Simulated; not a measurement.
# Ge3H (hydrogen-terminated (001) film, symmetric dihydride, 12 layers): band gap by G0W0 on PBEsol

How far does one-shot GW move the PBEsol gap of Ge3H (hydrogen-terminated (001) film, symmetric dihydride, 12 layers)?

Method: PBEsol, then G0W0 on it, plane waves, PAW.

Most raw output is cut from this account.

**1. Starting point**

The cell holds 16 atoms: 12 Ge and 4 H. Cell: a = 4.001 Å, b = 4.001 Å, c = 57.900 Å, α = 90.0°, β = 90.0°, γ = 90.0°. It derives from Ge. Vacuum lies along c.

As a file:

```cif
data_structure
_symmetry_space_group_name_H-M 'P 1'
_symmetry_Int_Tables_number 1
_cell_length_a 4.0008
_cell_length_b 4.0008
_cell_length_c 57.9000
_cell_angle_alpha 90.000
_cell_angle_beta 90.000
_cell_angle_gamma 90.000
_cell_volume 926.78
loop_
_atom_site_label
_atom_site_type_symbol
_atom_site_fract_x
_atom_site_fract_y
_atom_site_fract_z
_atom_site_occupancy
Ge1 Ge 0.00000 0.00000 0.36617 1
Ge2 Ge 0.00000 0.50000 0.39006 1
Ge3 Ge 0.50000 0.50000 0.41446 1
Ge4 Ge 0.50000 0.00000 0.43885 1
Ge5 Ge 0.00000 0.00000 0.46330 1
Ge6 Ge 0.00000 0.50000 0.48777 1
Ge7 Ge 0.50000 0.50000 0.51223 1
Ge8 Ge 0.50000 0.00000 0.53670 1
Ge9 Ge 0.00000 0.00000 0.56115 1
Ge10 Ge 0.00000 0.50000 0.58554 1
Ge11 Ge 0.50000 0.50000 0.60994 1
Ge12 Ge 0.50000 0.00000 0.63383 1
H13 H 0.30483 0.00000 0.35002 1
H14 H 0.69517 0.00000 0.35002 1
H15 H 0.19517 0.00000 0.64998 1
H16 H 0.80483 0.00000 0.64998 1
```

The structure was relaxed with PBEsol (ions only). The runs that relaxed it are not among those shown. The Coulomb interaction is cut off across the vacuum.

**2. The PBEsol band structure**

The cheap functional maps the bands first; the places of the edges decide which points the dearer methods must see.

This step: DFT, PBEsol, plane waves, PAW; PAW set soft_1.

input.yaml

```yaml
crystal:
  lattice:
    - [4.000810168, 0.0, 0.0]
    - [0.0, 4.000810168, 0.0]
    - [0.0, 0.0, 57.9]
  atoms:
    - { symbol: Ge, position: [0.0, 0.0, 0.366173649] }
    - { symbol: Ge, position: [1.0, 0.5, 0.3900647098] }
    - { symbol: Ge, position: [0.5, 0.5, 0.4144551672] }
    - { symbol: Ge, position: [0.5, 1.0, 0.4388543151] }
    - { symbol: Ge, position: [0.0, 0.0, 0.4633043648] }
    - { symbol: Ge, position: [1.0, 0.5, 0.4877660113] }
    - { symbol: Ge, position: [0.5, 0.5, 0.5122339887] }
    - { symbol: Ge, position: [0.5, 1.0, 0.5366956352] }
    - { symbol: Ge, position: [0.0, 0.0, 0.5611456849] }
    - { symbol: Ge, position: [1.0, 0.5, 0.5855448328] }
    - { symbol: Ge, position: [0.5, 0.5, 0.6099352902] }
    - { symbol: Ge, position: [0.5, 1.0, 0.633826351] }
    - { symbol: H, position: [0.3048298095, 1.0, 0.3500164872] }
    - { symbol: H, position: [0.6951701905, 1.0, 0.3500164872] }
    - { symbol: H, position: [0.1951701905, 1.0, 0.6499835128] }
    - { symbol: H, position: [0.8048298095, 0.0, 0.6499835128] }
  periodic: [true, true, false]
kpoints:
  mp_grid: { grid: [6, 6, 1] }
  band_path:
    path: [[0, 0, 0], [0.5, 0, 0], [0.5, 0.5, 0], [0, 0.5, 0], [0, 0, 0]]
    npoints: 10
hamiltonian:
  xc: pbesol
  pseudopotentials: { kind: paw, paw: { folder: soft_1 }, xc_functional: pbe }
scf:
  occupations: { method: fermi_dirac, width: 0.02 }
  n_extra_bands: 9
output:
  eigenvalues: true
  write_density: true
  write_potential: true
  elf: true
  volumetric_format: npy
```

The run is started by

```bash
$ dft run input.yaml --threads 3 --pin off --max-ram 92160MiB --backend cuda --events-out ev --progress --plain --runs-dir out --devices 1 --max-vram 13GiB
```

It took 19 s on 1 × NVIDIA H100 80GB HBM3 (shared by 6 runs) with 3 threads of AMD EPYC 7R13 (Zen 3), shared host; peak memory 1.5 GiB.

Numbers from this step:

```yaml
filled_bands: 86
gap: 0.6625 eV
valence_top_at: Γ
conduction_bottom_at: Γ
least_direct_gap: 0.6625 eV
cell_height: 57.9 Å
thickness_between_outer_atoms: 17.37 Å
ionisation_potential_top_face: 4.389 eV
electron_affinity_top_face: 3.727 eV
```

The gap is direct, at Γ.

The electronic bands at the labelled points (eV, zero at the top of the highest nominally filled band):

```tsv
point	band 83	band 84	band 85	band 86	band 87	band 88	band 89	band 90
Γ	-0.65	-0.64	-0.01	0.00	0.66	0.86	0.87	1.15
halfway	-1.06	-0.85	-0.66	-0.26	1.10	1.36	1.42	1.66
X	-1.17	-1.17	-1.10	-1.10	0.78	0.78	1.64	1.64
halfway	-2.23	-2.23	-2.04	-2.04	1.78	1.78	1.91	1.91
S	-2.90	-2.90	-2.90	-2.90	1.24	1.24	1.31	1.31
halfway	-2.27	-2.24	-2.08	-2.07	1.79	1.87	1.88	2.06
Y	-1.21	-1.18	-1.16	-1.15	0.71	0.78	1.46	1.70
halfway	-1.06	-1.05	-0.70	-0.28	1.17	1.20	1.45	1.67
Γ	-0.65	-0.64	-0.01	0.00	0.66	0.86	0.87	1.15
```

ELF in the ca plane at fractional y = 0.000, with atoms of Ge and H within 0.2 Å of it. It is the smooth field of the valence electrons, not physical close to the nuclei.

Ten even steps from '0' (0.00 × 1e-1) to '9' (9.97 × 1e-1), each cell a mean:
```
00000000000000000013553112442000001454222343
00000000000000000258986434431000023566433432
00000000000000000379999743310001234567654321
00000000000000000269999742100002343345653210
00000000000000000024676310000012442223542000
00000000000000000012443200000013442423431000
00000000000000000147998631000002443224652100
00000000000000000379999743210001344456754310
00000000000000000379998544421000124577544431
00000000000000000136774223441000012465322442
00000000000000000012442332442000001343142343
```
Columns run along c (16.0 Å, from fractional 0.22 to 0.50 of the cell), rows up along a (4.0 Å). Atoms in or near the plane, at fractional coordinates: Ge at (0.37, 0.00), Ge at (0.44, 0.50), Ge at (0.46, 0.00), H at (0.35, 0.30), H at (0.35, 0.70).

Electrostatic potential energy in the ca plane at fractional y = 0.000, with atoms of Ge and H within 0.2 Å of it. With pseudopotentials it is smooth inside the atoms' cores, unlike the true potential.

Ten even steps from '0' (-27 eV) to '9' (0 eV), each cell a mean:
```
99999861010168999999998679999999999999999999
99998874000489999998884028999999999999999999
99876456556789999986553038999999999999999999
99840003788999999862001579999999999999999999
98610101689999999840110389999999999999999999
98611110589999999830120389999999999999999999
99730002689999999851000489999999999999999999
99863235677899999974223369999999999999999999
99987775313689999988773028999999999999999999
99999872000279999999986258999999999999999999
99999860121068999999998889999999999999999999
```
Columns run along c (16.0 Å, from fractional 0.50 to 0.78 of the cell; values clipped at the 3rd and 97th percentile), rows up along a (4.0 Å). Atoms in or near the plane, at fractional coordinates: Ge at (0.54, 0.50), Ge at (0.56, 0.00), Ge at (0.63, 0.50), H at (0.65, 0.20), H at (0.65, 0.80).

**3. The quasiparticle correction**

G0W0 replaces the xc potential by the self-energy, built once from these orbitals. Only a window of levels is corrected, while the sums run over the empty bands that the input names. This step takes PAW set soft_1 files.

This step: G0W0 on PBEsol, plane waves, PAW; PAW set soft_1.

Edit input.yaml of step 2 so:

```diff
@@ -24,6 +24,3 @@
 kpoints:
-  mp_grid: { grid: [6, 6, 1] }
-  band_path:
-    path: [[0, 0, 0], [0.5, 0, 0], [0.5, 0.5, 0], [0, 0.5, 0], [0, 0, 0]]
-    npoints: 10
+  mp_grid: { grid: [4, 4, 1] }
 hamiltonian:
@@ -32,9 +29,9 @@
 scf:
-  occupations: { method: fermi_dirac, width: 0.02 }
-  n_extra_bands: 9
-output:
-  eigenvalues: true
-  write_density: true
-  write_potential: true
-  elf: true
-  volumetric_format: npy
+  occupations: { method: fixed }
+  convergence: { dr2_threshold: 1.0e-10 }
+gw:
+  n_empty_bands: 1366
+  ecut_chi: 75.0
+  qp_bands: [v4, c4]
+  qp_kpoints: band_edges
+  screening: { model: contour_deformation }
```

The job ended after 2.2 min (1 × NVIDIA H100 80GB HBM3 (shared by 6 runs) with 3 threads; peak memory 7.9 GiB).

Numbers from this step:

| Property | Result |
| --- | --- |
| bands summed | 1452 |
| plane waves in the screening matrix | 1293 |
| q-points in the mesh | 16 |
| G0W0 gap on the mesh | 1.097 eV |
| k of the valence top | 0, 0, 0 |
| k of the conduction bottom | 0, -0.5, 0 |
| starting gap on the mesh | 0.6549 eV |
| Z at the valence top | 0.7238 |
| Z at the conduction bottom | 0.7303 |
| least direct G0W0 gap on the computed points | 1.122 eV |

The gap on the mesh goes from 0.65 eV to 1.10 eV, a correction of +0.44 eV, though a band edge has moved to another state.

Limits: finite bands, cutoff and mesh; coarse mesh for a sheet; no spin-orbit coupling. v1 is the top filled band, c1 the lowest empty one. The levels before and after the correction (eV, zero at the valence-band top of each column):

```tsv
	conduction bottom	valence top
Kohn-Sham	0.65	0.00
G0W0	1.10	0.00
```

```tsv
	level	occupation	energy (eV)
Kohn-Sham	Γ v3	2	-0.646
Kohn-Sham	Γ v2	2	-0.008
Kohn-Sham	Γ v1	2	0.000
Kohn-Sham	Γ c1	0	0.655
Kohn-Sham	Γ c2	0	0.858
Kohn-Sham	Γ c3	0	0.868
Kohn-Sham	(0 -0.5 0) v3	2	-1.182
Kohn-Sham	(0 -0.5 0) v2	2	-1.161
Kohn-Sham	(0 -0.5 0) v1	2	-1.145
Kohn-Sham	(0 -0.5 0) c1	0	0.706
Kohn-Sham	(0 -0.5 0) c2	0	0.774
Kohn-Sham	(0 -0.5 0) c3	0	1.453
G0W0	Γ v3	2	-0.798
G0W0	Γ v2	2	0.000
G0W0	Γ v1	2	-0.019
G0W0	Γ c1	0	1.122
G0W0	Γ c2	0	1.144
G0W0	Γ c3	0	1.140
G0W0	(0 -0.5 0) v3	2	-1.293
G0W0	(0 -0.5 0) v2	2	-1.252
G0W0	(0 -0.5 0) v1	2	-1.242
G0W0	(0 -0.5 0) c1	0	1.097
G0W0	(0 -0.5 0) c2	0	1.183
G0W0	(0 -0.5 0) c3	0	1.936
```

The parts of the quasiparticle energy at the two band edges (eV; QP = start + Σx + Σc − Vxc):

```tsv
run	edge	start	Σx	Σc	Vxc	Z	QP
G0W0	valence top	-4.36	-15.23	0.88	-14.21	0.72	-4.50
G0W0	conduction bottom	-3.64	-9.84	-3.45	-13.52	0.73	-3.40
```

 Where G0W0 reorders the edges (G0W0), the two states listed lie further apart at the start than the starting gap.

**4. What spin-orbit coupling does to the gap**

The many-body steps leave out spin-orbit coupling, so its effect is taken from a two-component run, with twice the bands.

This step: DFT, PBEsol with spin-orbit coupling, plane waves, PAW; PAW set soft_1.

Edit input.yaml of step 3 so:

```diff
@@ -24,14 +24,16 @@
 kpoints:
-  mp_grid: { grid: [4, 4, 1] }
+  mp_grid: { grid: [6, 6, 1] }
+  band_path:
+    path: [[0.0, 0.0, 0.0], [0.5, 0.0, 0.0], [0.5, 0.5, 0.0], [0.0, 0.5, 0.0]]
+    npoints: 1
 hamiltonian:
   xc: pbesol
-  pseudopotentials: { kind: paw, paw: { folder: soft_1 }, xc_functional: pbe }
+  pseudopotentials: { kind: paw_fr, paw: { folder: soft_1 }, xc_functional: pbe }
 scf:
-  occupations: { method: fixed }
-  convergence: { dr2_threshold: 1.0e-10 }
-gw:
-  n_empty_bands: 1366
-  ecut_chi: 75.0
-  qp_bands: [v4, c4]
-  qp_kpoints: band_edges
-  screening: { model: contour_deformation }
+  occupations: { method: fermi_dirac, width: 0.02 }
+  n_extra_bands: 18
+magnetization:
+  noncollinear: true
+  spin_orbit: true
+output:
+  eigenvalues: true
```

The job ended after 18 s (1 × NVIDIA H100 80GB HBM3 (shared by 6 runs) with 3 threads; peak memory 1.5 GiB).

This step gave:

| Quantity | Value |
| --- | --- |
| gap | 0.5839 eV |
| valence top at | Γ |
| conduction bottom at | Γ |
| least direct gap | 0.5839 eV |
| cell height | 57.9 Å |
| thickness between outer atoms | 17.37 Å |
| ionisation potential (top face) | 4.307 eV |
| electron affinity (top face) | 3.723 eV |

The gap stands −0.08 eV against PBEsol.

With spin-orbit coupling the PBEsol gap goes from 0.663 eV to 0.584 eV, a change of −0.079 eV, read at the same corners and edge points and on the mesh. G0W0 puts an edge on another state, which the coupling shifts by another amount, so no sum is formed.

**5. What came out**

```
PBEsol gap           : 0.66 eV, direct
G0W0 gap on the mesh : 1.10 eV, from k = Γ to k = (0.000, -0.500, 0.000)
GW settings          : 4×4×1 mesh, 1366 empty bands, screening to 75 eV, PAW set soft_1 files
known limits         : not at the basis limit; coarse mesh for a sheet; no spin-orbit coupling
```

What this shows: G0W0 changes the gap by +0.44 eV, from 0.65 eV to 1.10 eV on the mesh. The two states that bound the G0W0 gap shift by −0.15 and +0.24 eV on the run's own scale; in a sheet such absolute shifts are far from their band limit. G0W0 reorders the edges: its gap runs from Γ to (0.000, -0.500, 0.000), states that lie 0.71 eV apart in PBEsol. Like for like they move by +0.38 eV; the correction varies over the zone, so a rigid shift is only rough here. Z is 0.72 and 0.73 at the edges, as usual for well-defined quasiparticles. The GW step took 2.2 min, about 6.8 times the 19 s of the PBEsol step. Bands and cutoff are finite, so the gap is not at the basis limit. The miss can reach some tenths of an eV and take either sign; the mesh is an error of its own. In a film the band edges may be surface states, so its gap need not approach the bulk's. At these cutoffs the gaps of films stand short of the band limit, often by tenths of an eV, while the trend with thickness is less touched. The mesh in the plane is coarse for a sheet; gap and any exciton binding can still move on denser ones. The many-body steps are scalar-relativistic: spin-orbit coupling is not in them.

[Paths, hosts, dates, memory and timing lines, banners, echoed tables and standing remarks are left out of the program output.]

[Logs are printed without paths, hosts, clocks, repeated set-up lines and the standing remarks that a program may print on its own settings, such as how far it seeks lower states.]

[Runs of the session that timed out or met a known fault of the program may be left out.]

[Cells called generated may have been cut or substituted from an entry of the Crystallography Open Database or the Materials Project.]

[Hosts, paths, dates, database ids (printed as entryN), source tags and the programs' standing remarks are cut or masked in the printed files.]
